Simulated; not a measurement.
## In2S2 monolayer in a perpendicular field

Aim: how the In2S2 monolayer screens a field along its normal, and what the field does to its bands. A positive field points along +c.

Main program and level: unnamed code; plane-wave DFT, PBE-D3(BJ), built-in PAW (set soft_1); PAW set soft_1.

### 1. The structure

The cell holds 4 atoms: 2 S and 2 In. Cell: a = 3.900 Å, b = 3.900 Å, c = 41.013 Å, α = 90.0°, β = 90.0°, γ = 120.0°. Vacuum lies along c.

### 2. Relaxation

The starting cell is a guess, so the in-plane lattice and the atoms are relaxed first, with the slab cut off from its images along the normal.

Contents of input.yaml:

```yaml
crystal:
  lattice:
    - [3.9, 0.0, 0.0]
    - [-1.95, 3.3774990748, 0.0]
    - [0.0, 0.0, 41.0125560965]
  atoms:
    - { symbol: S, position: [0.3333333333, 0.6666666667, 0.4388899818] }
    - { symbol: In, position: [0.0, 0.0, 0.465376457] }
    - { symbol: In, position: [0.0, 0.0, 0.534623543] }
    - { symbol: S, position: [0.3333333333, 0.6666666667, 0.5611100182] }
  periodic: [true, true, false]
kpoints:
  mp_grid: { grid: [12, 12, 1] }
hamiltonian:
  xc: pbe
  dispersion: d3bj
  pseudopotentials: { kind: paw, paw: { folder: soft_1 } }
scf:
  occupations: { method: fermi_dirac, width: 0.05 }
  convergence: { dr2_threshold: 1.0e-09 }
relax:
  f_tol: 0.004
  max_steps: 90
  cell: {}
output:
  write_potential: true
  write_density: true
  volumetric_format: npy
```

Run with:

```console
$ dft run input.yaml --threads 2 --pin off --max-ram 3072MiB --backend cpu --events-out ev --progress --plain --runs-dir out
```

Numbers of over 12 decimals in the logs are rounded to 6 here.

The log of the run:

```text
Warning: relax.cell: scf.convergence.dr2_threshold = 1e-9 eV is looser than the 1.77480525013e-10 eV advised for a relaxation that steers and ends on the stress (1e-10 eV for each atom of the cell: 4, times the square of relax.cell.stress_2d_tol = 0.05 N/m over 15.0 Å (the atoms' height at the walk's start and 5 Å past either face), 3.331e-2 GPa, over a crystal's default 0.05). What an SCF threshold leaves in a stress goes as its square root, and in the free energy as the threshold itself, and one threshold admits the most on a small cell: [figures from the program's tests cut] Set scf.convergence.dr2_threshold to 1.77480525013e-10 eV or tighter. [rest of the remark cut]
Engine: dft, aarch64-unknown-linux-gnu
Pseudopotentials: kind: paw
Pseudopotential: S, paw, valence charge 6, recommended cutoff 420 eV (normal), soft_1/S.paw
Pseudopotential: In, paw, valence charge 13, recommended cutoff 420 eV (normal), soft_1/In.paw
Functional definition: PBE
  parameter kappa = 0.804
  parameter beta = 0.066725
  exchange = pbe_x(kappa = kappa, mu = beta*pi^2/3)
  correlation = pbe_c(beta = beta)
Crystal: 4 atoms, lattice volume = 540.227 Å³
Basis set: ecut = 420 eV, 10709 PW (Γ), exchange–correlation on 54×54×576 points (8 copies of the dense FFT grid, shifted against one another)
Bands: 23, of which v1, the nominal top of the filled ones, is band 19 counted from 1 (18 counted from 0)
Symmetry: 12 space group operations
Space group: P-6m2 (ITA 187), of the structure as read, at distance tolerance 8.1e-5 Å
k-points: 19 of 144 (time reversal used)
Non-local potential: S, projectors of the file, l = 0: 2, l = 1: 2, l = 2: 1
Non-local potential: In, projectors of the file, l = 0: 2, l = 1: 2, l = 2: 2, l = 3: 1
PAW form: soft (Blöchl's): semilocal exchange-correlation on the pseudo side does not see the compensation charge
PAW one-centre angular grid: S, 110 points (default); XC on 64 Gauss nodes
PAW one-centre angular grid: In, 590 points (default); XC on 64 Gauss nodes
Initial density: superposition of atomic densities (neutral atoms: chi_scale 0, normalization atom)
Initial wavefunctions: pseudopotential atomic-orbital guess
Functional: x = pbe(κ = 0.804, μ = 0.219515), c = pbe(β = 0.066725)
SCF iter   1: F=—  HF=-13003.661344 eV  |F-HF|=—  |Δ(HF+E_count)|=         —  Δρ=1.73e-2  dr2=3.12e0  ethr=3.10e-3  ⟨swp⟩=16.0  Hψ=3868  notcnv=0
preconditioner: auto → Resta (q_TF=auto, 1.753 Å⁻¹)  ε∞=1.6  [insulator: Δε(μ)=1.739 eV  Ē_g=13.193 eV  σ=0.050 eV  W_gap=1.00  n_scr=22 (ndim 8)  ℏωp=9.8 eV  f_vac=0.777  D(μ)=0.00/eV (n_scr^D=0)  ε∞_Penn≈1.6  vacuum switching on, ρ_ref=1.3e-2 e/Å³]
SCF iter   2: F=—  HF=-13002.961818 eV  |F-HF|=—  |Δ(HF+E_count)|=   7.00e-1  Δρ=8.53e-3  dr2=7.61e-1  ethr=3.10e-3  ⟨swp⟩=5.1  Hψ=1326  notcnv=0
SCF iter   3: F=—  HF=-13002.855453 eV  |F-HF|=—  |Δ(HF+E_count)|=   1.06e-1  Δρ=4.35e-3  dr2=1.27e-1  ethr=2.00e-3  ⟨swp⟩=5.0  Hψ=1163  notcnv=0
SCF iter   4: F=—  HF=-13002.843924 eV  |F-HF|=—  |Δ(HF+E_count)|=   1.15e-2  Δρ=1.87e-3  dr2=1.67e-2  ethr=3.34e-4  ⟨swp⟩=3.8  Hψ=1040  notcnv=0
SCF iter   5: F=—  HF=-13002.844526 eV  |F-HF|=—  |Δ(HF+E_count)|=   6.02e-4  Δρ=3.85e-4  dr2=8.81e-4  ethr=4.39e-5  ⟨swp⟩=2.7  Hψ=819  notcnv=0
SCF iter   6: F=—  HF=-13002.844612 eV  |F-HF|=—  |Δ(HF+E_count)|=   8.56e-5  Δρ=1.02e-4  dr2=6.34e-5  ethr=2.32e-6  ⟨swp⟩=3.5  Hψ=1158  notcnv=0
SCF iter   7: F=—  HF=-13002.844560 eV  |F-HF|=—  |Δ(HF+E_count)|=   5.16e-5  Δρ=4.26e-5  dr2=1.85e-5  ethr=1.67e-7  ⟨swp⟩=2.2  Hψ=819  notcnv=0
SCF iter   8: F=—  HF=-13002.844555 eV  |F-HF|=—  |Δ(HF+E_count)|=   5.40e-6  Δρ=9.36e-6  dr2=5.68e-7  ethr=4.86e-8  ⟨swp⟩=3.5  Hψ=952  notcnv=0
SCF iter   9: F=—  HF=-13002.844629 eV  |F-HF|=—  |Δ(HF+E_count)|=   7.48e-5  Δρ=1.64e-6  dr2=1.18e-8  ethr=1.49e-9  ⟨swp⟩=3.5  Hψ=1091  notcnv=0
SCF iter  10: F=—  HF=-13002.844629 eV  |F-HF|=—  |Δ(HF+E_count)|=   2.62e-9  Δρ=5.42e-7  dr2=1.77e-9  ethr=3.10e-11  ⟨swp⟩=3.1  Hψ=1079  notcnv=0
SCF iter  11: F=-13002.844629 eV  HF=-13002.844629 eV  |F-HF|=1.09e-11  |Δ(HF+E_count)|=  5.38e-10  Δρ=9.26e-8  dr2=6.50e-11  ethr=2.63e-12  ⟨swp⟩=11.6  Hψ=3794  notcnv=0
SCF 1 converged in 11 iterations: F = -13002.844629 eV  dr2 = 6.50e-11
  greatest PAW one-centre occupation: 0.982 electrons in one spin orbital (limit 2), on the In atom at site 2 (counted from 0), in its partial waves of l = 2
relax step   1: F+E_penalty+E_count = -13002.84462928 eV  Δ(F+E_penalty+E_count) = +0.000e0 eV  max|allowed force component| = 7.867e-1 eV/Å  Δτ_max = 0.0000 Å  P = +1.432 N/m  Ω = 540.227 Å³  fix = [c, alpha, beta]  reactions: c +0.000 N/m  (11 SCF iters, accepted)
Crystal: 4 atoms, lattice volume = 532.895 Å³
Basis set: ecut = 420 eV, 10517 PW (Γ), exchange–correlation on 54×54×576 points (8 copies of the dense FFT grid, shifted against one another)
Initial density: handed on by an earlier stage of this run
Initial wavefunctions: those handed on with the density
iter 1 solved again at ethr=1.54e-4 eV; its pass at ethr=3.10e-3 eV (dr2=5.85e-2 eV) is discarded
SCF iter   1: F=—  HF=-13002.873538 eV  |F-HF|=—  |Δ(HF+E_count)|=         —  Δρ=2.42e-3  dr2=5.87e-2  ethr=1.54e-4  ⟨swp⟩=2.6  Hψ=3977  notcnv=0
preconditioner: auto → Resta (q_TF=auto, 1.757 Å⁻¹)  ε∞=1.6  [insulator: Δε(μ)=1.996 eV  Ē_g=13.330 eV  σ=0.050 eV  W_gap=1.00  n_scr=22 (ndim 8)  ℏωp=9.9 eV  f_vac=0.781  D(μ)=0.00/eV (n_scr^D=0)  ε∞_Penn≈1.6  vacuum switching on, ρ_ref=1.3e-2 e/Å³]
SCF iter   2: F=—  HF=-13002.862272 eV  |F-HF|=—  |Δ(HF+E_count)|=   1.13e-2  Δρ=1.53e-3  dr2=2.25e-2  ethr=1.54e-4  ⟨swp⟩=3.8  Hψ=952  notcnv=0
SCF iter   3: F=—  HF=-13002.858563 eV  |F-HF|=—  |Δ(HF+E_count)|=   3.71e-3  Δρ=6.83e-4  dr2=4.42e-3  ethr=5.92e-5  ⟨swp⟩=3.8  Hψ=976  notcnv=0
SCF iter   4: F=—  HF=-13002.857991 eV  |F-HF|=—  |Δ(HF+E_count)|=   5.72e-4  Δρ=2.95e-4  dr2=8.12e-4  ethr=1.16e-5  ⟨swp⟩=2.6  Hψ=761  notcnv=0
SCF iter   5: F=—  HF=-13002.857891 eV  |F-HF|=—  |Δ(HF+E_count)|=   1.00e-4  Δρ=7.86e-5  dr2=4.18e-5  ethr=2.14e-6  ⟨swp⟩=2.7  Hψ=732  notcnv=0
SCF iter   6: F=—  HF=-13002.857898 eV  |F-HF|=—  |Δ(HF+E_count)|=   7.09e-6  Δρ=1.25e-5  dr2=7.98e-7  ethr=1.10e-7  ⟨swp⟩=3.0  Hψ=937  notcnv=0
SCF iter   7: F=—  HF=-13002.857972 eV  |F-HF|=—  |Δ(HF+E_count)|=   7.35e-5  Δρ=2.11e-6  dr2=4.05e-8  ethr=2.10e-9  ⟨swp⟩=3.3  Hψ=989  notcnv=0
SCF iter   8: F=—  HF=-13002.857972 eV  |F-HF|=—  |Δ(HF+E_count)|=   1.00e-8  Δρ=9.83e-7  dr2=8.07e-9  ethr=1.06e-10  ⟨swp⟩=3.3  Hψ=969  notcnv=0
[...]
Crystal: 4 atoms, lattice volume = 534.119 Å³
Basis set: ecut = 420 eV, 10553 PW (Γ), exchange–correlation on 54×54×576 points (8 copies of the dense FFT grid, shifted against one another)
iter 1 solved again at ethr=2.33e-5 eV; its pass at ethr=3.10e-3 eV (dr2=8.85e-3 eV) is discarded
SCF iter   1: F=—  HF=-13002.911002 eV  |F-HF|=—  |Δ(HF+E_count)|=         —  Δρ=1.72e-3  dr2=8.66e-3  ethr=2.33e-5  ⟨swp⟩=3.5  Hψ=3979  notcnv=0
preconditioner: auto → Resta (q_TF=auto, 1.756 Å⁻¹)  ε∞=1.5  [insulator: Δε(μ)=1.850 eV  Ē_g=13.365 eV  σ=0.050 eV  W_gap=1.00  n_scr=22 (ndim 8)  ℏωp=9.9 eV  f_vac=0.780  D(μ)=0.00/eV (n_scr^D=0)  ε∞_Penn≈1.5  vacuum switching on, ρ_ref=1.3e-2 e/Å³]
SCF iter   2: F=—  HF=-13002.909116 eV  |F-HF|=—  |Δ(HF+E_count)|=   1.89e-3  Δρ=7.63e-4  dr2=1.79e-3  ethr=2.28e-5  ⟨swp⟩=2.5  Hψ=819  notcnv=0
SCF iter   3: F=—  HF=-13002.909208 eV  |F-HF|=—  |Δ(HF+E_count)|=   9.20e-5  Δρ=2.16e-4  dr2=1.04e-3  ethr=4.70e-6  ⟨swp⟩=3.5  Hψ=969  notcnv=0
SCF iter   4: F=—  HF=-13002.909024 eV  |F-HF|=—  |Δ(HF+E_count)|=   1.84e-4  Δρ=8.14e-5  dr2=5.99e-5  ethr=2.74e-6  ⟨swp⟩=2.9  Hψ=735  notcnv=0
SCF iter   5: F=—  HF=-13002.909015 eV  |F-HF|=—  |Δ(HF+E_count)|=   9.29e-6  Δρ=2.57e-5  dr2=3.66e-6  ethr=1.58e-7  ⟨swp⟩=2.8  Hψ=863  notcnv=0
SCF iter   6: F=—  HF=-13002.909088 eV  |F-HF|=—  |Δ(HF+E_count)|=   7.31e-5  Δρ=6.77e-6  dr2=1.95e-7  ethr=9.64e-9  ⟨swp⟩=3.3  Hψ=1015  notcnv=0
SCF iter   7: F=—  HF=-13002.909088 eV  |F-HF|=—  |Δ(HF+E_count)|=   1.11e-7  Δρ=1.43e-6  dr2=1.03e-8  ethr=5.13e-10  ⟨swp⟩=2.7  Hψ=925  notcnv=0
SCF iter   8: F=-13002.909088 eV  HF=-13002.909088 eV  |F-HF|=2.87e-10  |Δ(HF+E_count)|=   1.18e-8  Δρ=3.48e-7  dr2=6.95e-10  ethr=2.63e-12  ⟨swp⟩=10.4  Hψ=4245  notcnv=0
SCF 3 converged in 8 iterations: F = -13002.909088 eV  dr2 = 6.95e-10
relax step   3: F+E_penalty+E_count = -13002.90908778 eV  Δ(F+E_penalty+E_count) = -5.112e-2 eV  max|allowed force component| = 4.961e-2 eV/Å  Δτ_max = 0.0644 Å  P = -0.090 N/m  Ω = 534.119 Å³  energy of the carried Pulay correction = +1.545e-4 eV  fix = [c, alpha, beta]  reactions: c +0.000 N/m  (8 SCF iters, accepted)
[...]
relax step   4: F+E_penalty+E_count = -13002.90945479 eV  Δ(F+E_penalty+E_count) = -3.670e-4 eV  max|allowed force component| = 8.995e-3 eV/Å  Δτ_max = 0.0046 Å  P = -0.046 N/m  Ω = 533.581 Å³  energy of the carried Pulay correction = +1.682e-4 eV  fix = [c, alpha, beta]  reactions: c +0.000 N/m  (6 SCF iters, accepted)
[...]
relax step   5: F+E_penalty+E_count = -13002.90949506 eV  Δ(F+E_penalty+E_count) = -4.027e-5 eV  max|allowed force component| = 2.255e-3 eV/Å  Δτ_max = 0.0012 Å  P = -0.014 N/m  Ω = 533.135 Å³  energy of the carried Pulay correction = +1.796e-4 eV  fix = [c, alpha, beta]  reactions: c +0.000 N/m  (6 SCF iters, accepted)
Initial wavefunctions: pseudopotential atomic-orbital guess (no wavefunctions were taken with the density)
iter 1 solved again at ethr=1.43e-6 eV; its pass at ethr=3.10e-3 eV (dr2=5.43e-4 eV) is discarded
SCF iter   1: F=—  HF=-13002.909264 eV  |F-HF|=—  |Δ(HF+E_count)|=         —  Δρ=8.04e-6  dr2=2.47e-7  ethr=1.43e-6  ⟨swp⟩=4.3  Hψ=5545  notcnv=0
eigensolver tolerance schedule: the retry pair's looser diagonalisation over-reported the residual by 2199.90 of it (diagonalisation noise at an unbounded share of the residual, at the tolerance the schedule requests for it); recorded, not acted on — ethr = c·dr2/N_el stays at c = 1.0e-1
preconditioner: auto → Resta (q_TF=auto, 1.757 Å⁻¹)  ε∞=1.6  [insulator: Δε(μ)=1.860 eV  Ē_g=13.357 eV  σ=0.050 eV  W_gap=1.00  n_scr=22 (ndim 8)  ℏωp=9.9 eV  f_vac=0.780  D(μ)=0.00/eV (n_scr^D=0)  ε∞_Penn≈1.6  vacuum switching on, ρ_ref=1.3e-2 e/Å³]
SCF iter   2: F=—  HF=-13002.909322 eV  |F-HF|=—  |Δ(HF+E_count)|=   5.87e-5  Δρ=4.96e-6  dr2=2.93e-7  ethr=6.50e-10  ⟨swp⟩=5.4  Hψ=1616  notcnv=0
SCF iter   3: F=—  HF=-13002.909322 eV  |F-HF|=—  |Δ(HF+E_count)|=   5.87e-8  Δρ=3.05e-6  dr2=3.48e-8  ethr=6.50e-10  ⟨swp⟩=2.0  Hψ=527  notcnv=0
SCF iter   4: F=—  HF=-13002.909322 eV  |F-HF|=—  |Δ(HF+E_count)|=   5.30e-9  Δρ=1.31e-6  dr2=1.46e-8  ethr=9.16e-11  ⟨swp⟩=3.2  Hψ=767  notcnv=0
SCF iter   5: F=—  HF=-13002.909322 eV  |F-HF|=—  |Δ(HF+E_count)|=  7.46e-11  Δρ=7.03e-7  dr2=5.39e-9  ethr=3.84e-11  ⟨swp⟩=3.3  Hψ=856  notcnv=0
SCF iter   6: F=-13002.909322 eV  HF=-13002.909322 eV  |F-HF|=8.00e-11  |Δ(HF+E_count)|=   1.50e-9  Δρ=8.29e-8  dr2=2.21e-11  ethr=2.63e-12  ⟨swp⟩=14.3  Hψ=4650  notcnv=0
SCF 6 converged in 6 iterations: F = -13002.909322 eV  dr2 = 2.21e-11
relax step   6: F+E_penalty+E_count = -13002.90932220 eV  Δ(F+E_penalty+E_count) = +1.729e-4 eV  max|allowed force component| = 2.233e-3 eV/Å  Δτ_max = 0.0000 Å  P = -0.015 N/m  Ω = 533.135 Å³  fix = [c, alpha, beta]  reactions: c +0.000 N/m  stress off target by 1.47e-2 N/m on what of the cell is left free  SCF on the basis re-selected at this cell (its energy is not comparable with the rows above)  (6 SCF iters)
basis re-selected at this cell: Δ(F+E_penalty+E_count) = +1.729e-4 eV, ΔP = -0.001 N/m vs the last step (what re-selecting the basis moved, of the pressure what is left beyond the Pulay correction that the steps carried, after the strain that the cell walked since its last selection, with what the two solves' SCF thresholds leave and, on support functions, any second-order correction that the steps lacked; it is no m [...]
SCF converged after 6 iterations
Free energy (F): -13002.909322 eV
Harris-Foulkes:  -13002.909322 eV  (|F-HF|=8.00e-11)
Internal energy: -13002.909322 eV  (E = F + TS)
E sigma→0 (E₀):  -13002.909322 eV
Fermi energy:    -5.396249 eV
--- Per-component energies (eV) ---
  E_band       = -596.328405
  E_kinetic    = 646.635036
  E_local      = -83403.156254  (includes V_loc(G=0)·N_el)
  E_nonlocal   = 723.583044
  E_hartree    = 41176.906855
  E_xc         = -462.021713
  E_vxc        = -341.951578  (∫ρ·V_xc dr)
  E_paw        = -9636.844103  (= ΣΔE_a)
  E_vpaw       = -575.252377  (= ΣTr[D̂ρ^β])
  E_aug_tail   = 0.000293  (compensation charges beyond the density's cutoff)
  E_ewald      = 37952.826704
  E_disp       = -0.839185  (pairwise vdW)
  E_smearing   = -0.000000  (= −TS)
  E_closure    = 0.000000  (closes the sum)
  Σ components = -13002.909322   (vs F -13002.909322, Δ=0.00e0)
--- Forces (eV/Å), atoms counted from 1 ---
  atom   1  S      0.00000000     0.00000000     0.00087592
  atom   2  In    -0.00000000    -0.00000000    -0.00223318
  atom   3  In    -0.00000000    -0.00000000     0.00223318
  atom   4  S      0.00000000     0.00000000    -0.00087592
  max |Σ_I F_I| component: 4.63e-17 eV/Å
--- 2D stress c σ (N/m, compression-positive) ---
       -0.014660       0.000000       0.000000
        0.000000      -0.014660       0.000000
        0.000000       0.000000       0.000000
  P = ½ c Tr σ = -0.0147 N/m
--- Band table (eV; the first three rows and the last of 19) ---
  k-point 0: bands = [... 15 lower, -7.1213, -7.0599, -7.0599, -6.4954, -4.5505, -3.1143, -0.7846, -0.7846]
  k-point 1: bands = [... 15 lower, -7.4057, -7.2011, -7.1310, -6.4494, -4.2352, -2.7765, -1.2219, -0.7206]
  k-point 2: bands = [... 15 lower, -7.9834, -7.4071, -7.3153, -6.4104, -3.7020, -2.4528, -1.6400, -0.6919]
  k-point 18: bands = [... 15 lower, -9.3530, -8.1908, -7.7817, -7.2971, -3.6785, -2.8683, -2.1426, -1.0965]
--- Relaxed structure (5 steps of the walk, 5 accepted, 1 SCFs on fresh bases) ---
  F+E_penalty+E_count = -13002.90932220 eV   max|allowed force component| = 2.233e-3 eV/Å   (the final SCF, on the basis selected at the relaxed cell)
  cell:  # Å, volume = 533.1350 Å³
    - [3.874314, 0.0, 0.0]
    - [-1.937157, 3.355255, 0.0]
    - [0.0, 0.0, 41.0125560965]
  atoms:
    - { symbol: S, position: [0.333333, 0.666667, 0.436758] }
    - { symbol: In, position: [0.0, -3.700743415524894e-17, 0.465884] }
    - { symbol: In, position: [0.0, -3.700743415524894e-17, 0.534116] }
    - { symbol: S, position: [0.333333, 0.666667, 0.563242] }
```

The job ended after 64 s (2 threads of Arm Neoverse V2, shared host; peak memory 0.71 GiB; 2.1 min of CPU time).

Step by step:

```
step  energy less that of the first step (eV)  largest force component (eV/Å)  volume (Å³)
   1                                   0.0000                          0.7867       540.23
   2                                  -0.0133                          0.9976       532.89
   3                                  -0.0645                          0.0496       534.12
   4                                  -0.0648                          0.0090       533.58
   5                                  -0.0649                          0.0023       533.13
  6*                                  -0.0647                          0.0022       533.13
```

Relaxation steps marked * repeat the geometry before them on a plane-wave basis chosen anew for their cell, so energy and pressure can jump there.

The run keeps the 12 symmetry operations that it works with, so distortions that break them were not tested.

```
cell as run  before  after  change
      a (Å)   3.900  3.874  -0.7 %
      b (Å)   3.900  3.874  -0.7 %
```

The atoms that moved most (Å, along periodic axes as changes of fractional coordinates times the final cell, across vacuum about the mean position):

```
atom     dx     dy      dz  length
  S1  0.000  0.000  -0.087   0.087
  S4  0.000  0.000   0.087   0.087
 In2  0.000  0.000   0.021   0.021
 In3  0.000  0.000  -0.021   0.021
```

Final coordinates:

```xyz
4
Lattice="3.8743 0.0000 0.0000 -1.9372 3.3553 0.0000 0.0000 0.0000 41.0126" Properties=species:S:1:pos:R:3
S     0.0000    2.2368   17.9125
In    0.0000    0.0000   19.1071
In    0.0000    0.0000   21.9055
S     0.0000    2.2368   23.1000
```

Numbers from this step:

```yaml
gap_on_the_k_mesh: 1.860 eV
```

The lattice constant a goes from 3.900 to 3.874 Å.

[end of part 1 of 2]

[Logs are printed without paths, hosts, clocks, repeated set-up lines and the standing remarks that a program may print on its own settings, such as how far it seeks lower states.]

[Hosts, paths, dates, database ids (printed as entryN), source tags and the programs' standing remarks are cut or masked in the printed files.]

[Maps of the electrostatic potential energy from the program leave out the sawtooth potential of an applied field or a dipole correction, so their vacuum need not be flat; planar profiles and work functions include it.]
